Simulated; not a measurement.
# HfO2 (111) on Pb(111): work function and capacitance, part 2 of 6

Wanted: Δφ, ε and EOT of HfO2 (111) on Pb(111).

Plane-wave DFT, PBE, built-in PAW (the session's first sound run).

So far, work function, upper face (eV): step 2 (the bare metal) 3.86.

### Step 3. Film on the metal, relaxed, 7 atoms, units 1

System of this step: 1 unit of HfO2 (111) on Pb(111). The cell holds 7 atoms: 4 Pb, 2 O and 1 Hf. Cell: a = 3.592 Å, b = 3.592 Å, c = 30.090 Å, α = 90.0°, β = 90.0°, γ = 120.0°. Regions: metal, 4 atoms (4 Pb); film, 3 atoms (2 O and 1 Hf). Vacuum lies along c.

The structure is relaxed first, because levels and dipoles at a surface follow the positions of the outer atoms.

input.yaml

```yaml
crystal:
  lattice:
    - [3.59210245, 0.0, 0.0]
    - [-1.79605122, 3.11085197, 0.0]
    - [0.0, 0.0, 30.0901437662]
  atoms:
    - { symbol: Pb, position: [0.0, 0.0, 0.2991012629] }
    - { symbol: Pb, position: [0.66666667, 0.33333333, 0.392129223] }
    - { symbol: Pb, position: [0.33333333, 0.66666667, 0.4851571831] }
    - { symbol: Pb, position: [0.0, 0.0, 0.5781851432] }
    - { symbol: O, position: [0.0, 0.0, 0.6521628555] }
    - { symbol: Hf, position: [0.66666666, 0.33333334, 0.6765307963] }
    - { symbol: O, position: [0.33333333, 0.66666667, 0.7008987371] }
kpoints:
  mp_grid: { grid: [12, 12, 1] }
hamiltonian:
  xc: pbe
scf:
  occupations: { method: fermi_dirac, width: 0.1 }
  convergence: { dr2_threshold: 1.0e-09 }
efield:
  axis: 3
  dipole_correction: true
  ramp_position: 0.97
  ramp_width: 0.06
relax:
  f_tol: 0.005
  max_steps: 90
  constraints: [{ sites: [0, 1] }]
output:
  write_potential: true
  write_density: true
  volumetric_format: npy
```

The run is started by

```console
dft run input.yaml --threads 4 --pin off --max-ram 12288MiB --backend cpu --events-out ev --progress --plain --runs-dir out
```

Numbers of over 12 decimals in the logs are rounded to 6 here.

The program printed:

```text
[...]
Crystal: 7 atoms, lattice volume = 336.242 Å³
Basis set: ecut = 420 eV, 6485 PW (Γ), exchange–correlation on 50×50×432 points (8 copies of the dense FFT grid, shifted against one another)
Bands: 57, of which v1, the nominal top of the filled ones, is band 47 counted from 1 (46 counted from 0)
Symmetry: 6 space group operations
[...]
k-points: 19 of 144 (time reversal used)
[...]
SCF iter   1: F=—  HF=-64484.916910 eV  |F-HF|=—  |Δ(HF+E_count)|=         —  Δρ=5.67e-3  dr2=3.35e0  ethr=1.77e-3  p=0.008 e·Å  D=4.47e-3 V/Å  ΔV_dip=-0.13 eV  dr2_dipole=1.83e0  V_vac-E_F(+/−)=3.79/3.92 eV  ⟨swp⟩=9.1  Hψ=5158  notcnv=0
[...]
SCF iter  11: F=-64484.825075 eV  HF=-64484.825075 eV  |F-HF|=2.60e-9  |Δ(HF+E_count)|=   1.55e-8  Δρ=3.54e-7  dr2=6.60e-10  ethr=1.06e-12  p=0.008 e·Å  D=4.47e-3 V/Å  ΔV_dip=-0.13 eV  dr2_dipole=2.14e-11  V_vac-E_F(+/−)=3.73/3.86 eV  ⟨swp⟩=9.1  Hψ=6842  notcnv=0
SCF 1 converged in 11 iterations: F = -64484.825075 eV  dr2 = 6.60e-10
[...]
relax step   1: F+E_penalty+E_count = -64484.82507533 eV  Δ(F+E_penalty+E_count) = +0.000e0 eV  max|allowed force component| = 1.620e0 eV/Å  Δτ_max = 0.0000 Å  (11 SCF iters, accepted)
[...]
SCF iter  11: F=-64485.133185 eV  HF=-64485.133185 eV  |F-HF|=1.14e-9  |Δ(HF+E_count)|=   5.53e-9  Δρ=2.71e-7  dr2=2.96e-10  ethr=1.06e-12  p=0.009 e·Å  D=5.06e-3 V/Å  ΔV_dip=-0.15 eV  dr2_dipole=1.17e-11  V_vac-E_F(+/−)=3.73/3.89 eV  ⟨swp⟩=8.8  Hψ=6704  notcnv=0
SCF 2 converged in 11 iterations: F = -64485.133185 eV  dr2 = 2.96e-10
relax step   2: F+E_penalty+E_count = -64485.13318464 eV  Δ(F+E_penalty+E_count) = -3.081e-1 eV  max|allowed force component| = 6.607e-1 eV/Å  Δτ_max = 0.1945 Å  (11 SCF iters, accepted)
[...]
SCF iter  11: F=-64485.240358 eV  HF=-64485.240358 eV  |F-HF|=1.08e-9  |Δ(HF+E_count)|=   5.57e-9  Δρ=3.26e-7  dr2=3.08e-10  ethr=1.06e-12  p=-0.001 e·Å  D=-3.88e-4 V/Å  ΔV_dip=0.01 eV  dr2_dipole=5.48e-11  V_vac-E_F(+/−)=3.92/3.90 eV  ⟨swp⟩=7.0  Hψ=6997  notcnv=0
SCF 3 converged in 11 iterations: F = -64485.240358 eV  dr2 = 3.08e-10
relax step   3: F+E_penalty+E_count = -64485.24035818 eV  Δ(F+E_penalty+E_count) = -1.072e-1 eV  max|allowed force component| = 1.840e-1 eV/Å  Δτ_max = 0.1928 Å  (11 SCF iters, accepted)
[... from here on, the SCF cycles and remarks between the steps are left out ...]
relax step   4: F+E_penalty+E_count = -64485.29395737 eV  Δ(F+E_penalty+E_count) = -5.360e-2 eV  max|allowed force component| = 1.604e-1 eV/Å  Δτ_max = 0.1932 Å  (11 SCF iters, accepted)
relax step   5: F+E_penalty+E_count = -64485.32707644 eV  Δ(F+E_penalty+E_count) = -3.312e-2 eV  max|allowed force component| = 9.297e-2 eV/Å  Δτ_max = 0.2000 Å  (11 SCF iters, accepted)
relax step   6: F+E_penalty+E_count = -64485.34482497 eV  Δ(F+E_penalty+E_count) = -1.775e-2 eV  max|allowed force component| = 7.552e-2 eV/Å  Δτ_max = 0.2000 Å  (11 SCF iters, accepted)
relax step   7: F+E_penalty+E_count = -64485.35235446 eV  Δ(F+E_penalty+E_count) = -7.529e-3 eV  max|allowed force component| = 5.973e-2 eV/Å  Δτ_max = 0.1946 Å  (11 SCF iters, accepted)
relax step   8: F+E_penalty+E_count = -64485.35346183 eV  Δ(F+E_penalty+E_count) = -1.107e-3 eV  max|allowed force component| = 1.720e-2 eV/Å  Δτ_max = 0.0882 Å  (11 SCF iters, accepted)
relax step   9: F+E_penalty+E_count = -64485.35347151 eV  Δ(F+E_penalty+E_count) = -9.682e-6 eV  max|allowed force component| = 2.392e-2 eV/Å  Δτ_max = 0.0267 Å  (10 SCF iters, accepted)
relax step  10: F+E_penalty+E_count = -64485.35362792 eV  Δ(F+E_penalty+E_count) = -1.564e-4 eV  max|allowed force component| = 1.075e-3 eV/Å  Δτ_max = 0.0148 Å  (8 SCF iters, accepted)
SCF iter   1: F=—  HF=-64485.353500 eV  |F-HF|=—  |Δ(HF+E_count)|=         —  Δρ=2.69e-4  dr2=2.29e-4  ethr=7.71e-7  p=-0.003 e·Å  D=-1.77e-3 V/Å  ΔV_dip=0.05 eV  dr2_dipole=5.58e-8  V_vac-E_F(+/−)=3.93/3.87 eV  ⟨swp⟩=3.0  Hψ=2485  notcnv=0  defer=6
[...]
SCF iter   8: F=-64485.353631 eV  HF=-64485.353631 eV  |F-HF|=3.86e-10  |Δ(HF+E_count)|=   7.31e-9  Δρ=3.93e-7  dr2=9.57e-10  ethr=1.06e-12  p=-0.003 e·Å  D=-1.79e-3 V/Å  ΔV_dip=0.05 eV  dr2_dipole=2.29e-10  V_vac-E_F(+/−)=3.93/3.87 eV  ⟨swp⟩=7.0  Hψ=6974  notcnv=0
SCF 11 converged in 8 iterations: F = -64485.353631 eV  dr2 = 9.57e-10
relax step  11: F+E_penalty+E_count = -64485.35363116 eV  Δ(F+E_penalty+E_count) = -3.241e-6 eV  max|allowed force component| = 5.216e-4 eV/Å  Δτ_max = 0.0056 Å  (8 SCF iters, accepted)
NSCF: frozen V_eff on 19 k-points
[...]
WARN: The output density's exchange-correlation potential varies sharply where the density is thin. Do not read a vacuum level from v_tot or v_xc, or from such a field of the output density. On a cell that repeats whose density bears no net charge and no dipole along the vacuum's axis use v_es (v_loc + v_h of the components); under efield.dipole_correction with no amplitude use v_es + v_field, which holds any externa [...]
SCF converged after 8 iterations
Free energy (F): -64485.353631 eV
[...]
Internal energy: -64485.278692 eV  (E = F + TS)
E sigma→0 (E₀):  -64485.316161 eV
Entropy (-TS):   -0.074939 eV (-10.706 meV/atom)
Fermi energy:    3.659869 eV
Dipole field:    D = -0.001804 V/Å  (p = -0.003351 e·Å, saw-weighted, corrected)
Work function:   Φ+ = 3.9288 eV   Φ− = 3.8745 eV
[...]
--- Forces (eV/Å), atoms counted from 1 ---
  atom   1  Pb    -0.00000000     0.00000000     0.05135965
  atom   2  Pb    -0.00000000    -0.00000000    -0.05146816
  atom   3  Pb     0.00000000     0.00000000     0.00006871
  atom   4  Pb    -0.00000000    -0.00000000    -0.00007210
  atom   5  O      0.00000000    -0.00000000     0.00052156
  atom   6  Hf     0.00000000     0.00000000    -0.00006511
  atom   7  O      0.00000000     0.00000000    -0.00035670
  max |Σ_I F_I| component: 1.21e-5 eV/Å
--- Band table (eV; the first three rows and the last of 19) ---
  k-point 0: bands = [... 43 lower, 0.7134, 2.5244, 4.3290, 4.9442, 4.9442, 5.3255, 6.9454, 7.2392, ... 6 higher]
  k-point 1: bands = [... 43 lower, 0.8288, 2.6264, 4.4463, 5.0284, 5.0473, 5.3721, 6.9833, 7.2868, ... 6 higher]
  k-point 2: bands = [... 43 lower, 1.1526, 2.8843, 4.5857, 5.1249, 5.3028, 5.3269, 5.8672, 6.2109, ... 6 higher]
  k-point 18: bands = [... 43 lower, 1.4944, 1.4951, 1.6810, 2.3348, 2.3452, 2.8633, 3.4240, 3.5196, ... 6 higher]
--- Relaxed structure (11 steps of the walk, 11 accepted, 0 SCFs on fresh bases) ---
  F+E_penalty+E_count = -64485.35363116 eV   max|allowed force component| = 5.216e-4 eV/Å
  atoms:
    - { symbol: Pb, position: [7.930164464562476e-17, 2.5301000486324516e-17, 0.299101] }
    - { symbol: Pb, position: [0.666667, 0.333333, 0.392129] }
    - { symbol: Pb, position: [0.333333, 0.666667, 0.489601] }
    - { symbol: Pb, position: [7.930164464562476e-17, 2.5301000486324516e-17, 0.583297] }
    - { symbol: O, position: [7.930164464562476e-17, 2.5301000486324516e-17, 0.689725] }
    - { symbol: Hf, position: [0.666667, 0.333333, 0.716558] }
    - { symbol: O, position: [0.333333, 0.666667, 0.743486] }
```

Wall time 1.9 min (4 threads of Arm Neoverse V1, shared host); peak memory 0.88 GiB.

The steps of the relaxation:

```
step  energy less that of the first step (eV)  largest force component (eV/Å)
   1                                   0.0000                          1.6204
   2                                  -0.3081                          0.6607
   3                                  -0.4153                          0.1840
   4                                  -0.4689                          0.1604
   5                                  -0.5020                          0.0930
   6                                  -0.5197                          0.0755
   7                                  -0.5273                          0.0597
   8                                  -0.5284                          0.0172
   9                                  -0.5284                          0.0239
  10                                  -0.5286                          0.0011
  11                                  -0.5286                          0.0005
```

The run keeps the 6 symmetry operations that it works with, so distortions that break them were not tested.

The atoms that moved most (Å):

```
atom     dx     dy     dz  length
  O7  0.000  0.000  1.281   1.281
 Hf6  0.000  0.000  1.204   1.204
  O5  0.000  0.000  1.130   1.130
 Pb4  0.000  0.000  0.154   0.154
 Pb3  0.000  0.000  0.134   0.134
```

Numbers from this step:

* energy at zero smearing: -64485.3162 eV
* work function, upper face: 3.929 eV
* work function, lower face: 3.875 eV
* dipole along the normal: -0.003351 e·Å
* step between the vacuum levels: 0.05427 eV

Running mean over 2.799 and then 2.933 Å of the planar mean; the ramp of the sawtooth is left out. Table of electron's electrostatic potential energy less the Fermi level by z:

z (Å), electron's electrostatic potential energy less the Fermi level (eV) and a bar from the least value:
```
      3.5       3.87 ##############################
      4.0       3.87 ##############################
      4.5       3.86 ##############################
      5.0       3.81 ##############################
      5.5       3.66 #############################
      6.0       3.21 ############################
      6.5       2.32 #########################
      7.0       1.04 ######################
      7.5      -0.42 #################
      8.0      -1.90 #############
      8.5      -3.26 #########
      9.0      -4.29 ######
      9.5      -4.89 ####
     10.0      -5.10 ###
     10.5      -5.15 ###
     11.0      -5.13 ###
     11.5      -5.05 ####
     12.0      -4.93 ####
     12.5      -4.83 ####
     13.0      -4.80 ####
     13.5      -4.79 ####
     14.0      -4.82 ####
     14.5      -4.90 ####
     15.0      -5.00 ####
     15.5      -5.08 ####
     16.0      -5.11 ###
     16.5      -5.08 ####
     17.0      -4.91 ####
     17.5      -4.43 #####
     18.0      -3.73 ########
     18.5      -3.11 #########
     19.0      -2.82 ##########
     19.5      -3.01 ##########
     20.0      -3.73 ########
     20.5      -4.84 ####
     21.0      -5.86 #
     21.5      -6.29 
     22.0      -5.88 #
     22.5      -4.54 #####
     23.0      -2.57 ###########
     23.5      -0.48 #################
     24.0       1.31 ######################
     24.5       2.62 ##########################
     25.0       3.45 #############################
     25.5       3.82 ##############################
     26.0       3.91 ##############################
     26.5       3.92 ##############################
```

The relaxation took 11 steps and lowered the energy by 0.53 eV; the largest force on the free atoms ends at 5.2e-4 eV/Å.

The work function is now 3.93 eV, +0.07 eV from the bare metal.

### Step 4. Atoms held, 7 atoms, units 1, field 0.1 V/Å

A sawtooth potential applies the field, turning back in the middle of the vacuum. With the dipole correction the typed value is the field outside the slab. The induced dipole is small, so the SCF threshold is tight.

input.yaml

```yaml
crystal:
  lattice:
    - [3.5921024473, -2.9e-09, 0.0]
    - [-1.7960512211, 3.1108519738, 0.0]
    - [0.0, 0.0, 30.0901437662]
  atoms:
    - { symbol: Pb, position: [0.0, 0.0, 0.2991012629] }
    - { symbol: Pb, position: [0.6666666667, 0.3333333333, 0.392129223] }
    - { symbol: Pb, position: [0.3333333333, 0.6666666667, 0.4896013645] }
    - { symbol: Pb, position: [0.0, 0.0, 0.5832971568] }
    - { symbol: O, position: [0.0, 0.0, 0.6897249767] }
    - { symbol: Hf, position: [0.6666666667, 0.3333333333, 0.7165577113] }
    - { symbol: O, position: [0.3333333333, 0.6666666667, 0.7434858844] }
kpoints:
  mp_grid: { grid: [12, 12, 1] }
hamiltonian:
  xc: pbe
scf:
  occupations: { method: fermi_dirac, width: 0.1 }
  convergence: { dr2_threshold: 1.0e-10 }
efield:
  axis: 3
  dipole_correction: true
  ramp_position: 0.97
  ramp_width: 0.06
  amplitude: 0.1
output:
  write_potential: true
  write_density: true
  volumetric_format: npy
```

The program printed:

```text
[...]
Crystal: 7 atoms, lattice volume = 336.242 Å³
Basis set: ecut = 420 eV, 6485 PW (Γ)
Bands: 57, of which v1, the nominal top of the filled ones, is band 47 counted from 1 (46 counted from 0)
Symmetry: 6 space group operations
[...]
k-points: 19 of 144 (time reversal used)
[...]
SCF iter   1: F=—  HF=-64490.567849 eV  |F-HF|=—  |Δ(HF+E_count)|=         —  Δρ=6.70e-2  dr2=1.88e1  ethr=3.10e-3  p=0.098 e·Å  D=5.29e-2 V/Å  ΔV_dip=-1.59 eV  dr2_dipole=1.78e-1  V_vac-E_F(+/−)=5.40/4.23 eV  ⟨swp⟩=7.8  Hψ=4338  notcnv=0  defer=1
[...]
SCF iter  18: F=-64485.358045 eV  HF=-64485.358045 eV  |F-HF|=3.64e-11  |Δ(HF+E_count)|=  2.18e-11  Δρ=8.96e-8  dr2=2.78e-11  ethr=1.00e-12  p=0.091 e·Å  D=4.91e-2 V/Å  ΔV_dip=-1.48 eV  dr2_dipole=3.03e-12  V_vac-E_F(+/−)=4.52/3.24 eV  ⟨swp⟩=7.7  Hψ=4260  notcnv=0
SCF 1 converged in 18 iterations: F = -64485.358045 eV  dr2 = 2.78e-11
[...]
SCF converged after 18 iterations
Free energy (F): -64485.358045 eV
[...]
Internal energy: -64485.283425 eV  (E = F + TS)
E sigma→0 (E₀):  -64485.320735 eV
Entropy (-TS):   -0.074620 eV (-10.660 meV/atom)
Fermi energy:    3.646842 eV
Dipole field:    D = 0.049083 V/Å  (p = 0.091205 e·Å, saw-weighted, corrected)
Work function:   not extracted (applied field tilts the vacuum); planar V_es + V_field profile in the machine report
[...]
--- Band table (eV; the first three rows and the last of 19) ---
  k-point 0: bands = [... 43 lower, 0.7046, 2.5092, 4.3556, 4.9793, 4.9793, 5.3136, 6.8414, 7.3335, ... 6 higher]
  k-point 1: bands = [... 43 lower, 0.8192, 2.6108, 4.4710, 5.0621, 5.0824, 5.3648, 6.8976, 7.3687, ... 6 higher]
  k-point 2: bands = [... 43 lower, 1.1406, 2.8682, 4.6005, 5.1398, 5.3379, 5.3535, 5.8516, 6.1915, ... 6 higher]
  k-point 18: bands = [... 43 lower, 1.4813, 1.4817, 1.6675, 2.3212, 2.3322, 2.8495, 3.4144, 3.5046, ... 6 higher]
```

Run time: 21 s. Hardware: 4 threads; peak memory 0.92 GiB; 82 s of CPU time.

In the SCF lines HF is the Harris–Foulkes energy and dr2 the Hartree energy of the density residual, in eV; the loop may stop once dr2 is under the threshold and the program's other checks hold. Hψ counts applications of the Hamiltonian.

Numbers from this step:

```yaml
energy_at_zero_smearing: -64485.3207 eV
dipole_along_the_normal: 0.09120 e·Å
```

The dipole is 0.0912 e·Å.

### Step 5. Atoms held, 7 atoms, units 1, field -0.1 V/Å

input.yaml, as its differences from that of step 4:

```diff
@@ -25,3 +25,3 @@
   ramp_width: 0.06
-  amplitude: 0.1
+  amplitude: -0.1
 output:
```

The program printed:

```text
[...]
Crystal: 7 atoms, lattice volume = 336.242 Å³
Basis set: ecut = 420 eV, 6485 PW (Γ)
Bands: 57, of which v1, the nominal top of the filled ones, is band 47 counted from 1 (46 counted from 0)
Symmetry: 6 space group operations
[...]
k-points: 19 of 144 (time reversal used)
[...]
SCF iter   1: F=—  HF=-64490.552421 eV  |F-HF|=—  |Δ(HF+E_count)|=         —  Δρ=6.69e-2  dr2=1.88e1  ethr=3.10e-3  p=-0.098 e·Å  D=-5.29e-2 V/Å  ΔV_dip=1.59 eV  dr2_dipole=1.50e-1  V_vac-E_F(+/−)=4.30/5.48 eV  ⟨swp⟩=7.6  Hψ=4305  notcnv=0  defer=1
[...]
SCF iter  18: F=-64485.358713 eV  HF=-64485.358713 eV  |F-HF|=3.64e-11  |Δ(HF+E_count)|=  4.37e-11  Δρ=7.39e-8  dr2=2.02e-11  ethr=1.00e-12  p=-0.098 e·Å  D=-5.27e-2 V/Å  ΔV_dip=1.59 eV  dr2_dipole=2.80e-12  V_vac-E_F(+/−)=3.27/4.45 eV  ⟨swp⟩=7.8  Hψ=3837  notcnv=0
SCF 1 converged in 18 iterations: F = -64485.358713 eV  dr2 = 2.02e-11
[...]
SCF converged after 18 iterations
Free energy (F): -64485.358713 eV
[...]
Internal energy: -64485.283382 eV  (E = F + TS)
E sigma→0 (E₀):  -64485.321047 eV
Entropy (-TS):   -0.075331 eV (-10.762 meV/atom)
Fermi energy:    3.670461 eV
Dipole field:    D = -0.052714 V/Å  (p = -0.097952 e·Å, saw-weighted, corrected)
Work function:   not extracted (applied field tilts the vacuum); planar V_es + V_field profile in the machine report
[...]
--- Band table (eV; the first three rows and the last of 19) ---
  k-point 0: bands = [... 43 lower, 0.7210, 2.5375, 4.2997, 4.9105, 4.9105, 5.3343, 6.8166, 7.2924, ... 6 higher]
  k-point 1: bands = [... 43 lower, 0.8369, 2.6399, 4.4186, 4.9957, 5.0136, 5.3775, 6.8694, 7.3121, ... 6 higher]
  k-point 2: bands = [... 43 lower, 1.1627, 2.8982, 4.5669, 5.1093, 5.2691, 5.3026, 5.8799, 6.2248, ... 6 higher]
  k-point 18: bands = [... 43 lower, 1.5047, 1.5065, 1.6921, 2.3459, 2.3558, 2.8746, 3.4312, 3.5322, ... 6 higher]
```

It took 21 s on 4 threads; peak memory 0.92 GiB.

Numbers from this step:

```yaml
energy_at_zero_smearing: -64485.3210 eV
dipole_along_the_normal: -0.09795 e·Å
```

The dipole is -0.0980 e·Å.

[end of part 2 of 6]

[Logs are printed without paths, hosts, clocks, repeated set-up lines and the standing remarks that a program may print on its own settings, such as how far it seeks lower states.]

[Hosts, paths, dates, database ids (printed as entryN), source tags and the programs' standing remarks are cut or masked in the printed files.]

[Maps of the electrostatic potential energy from the program leave out the sawtooth potential of an applied field or a dipole correction, so their vacuum need not be flat; planar profiles and work functions include it.]
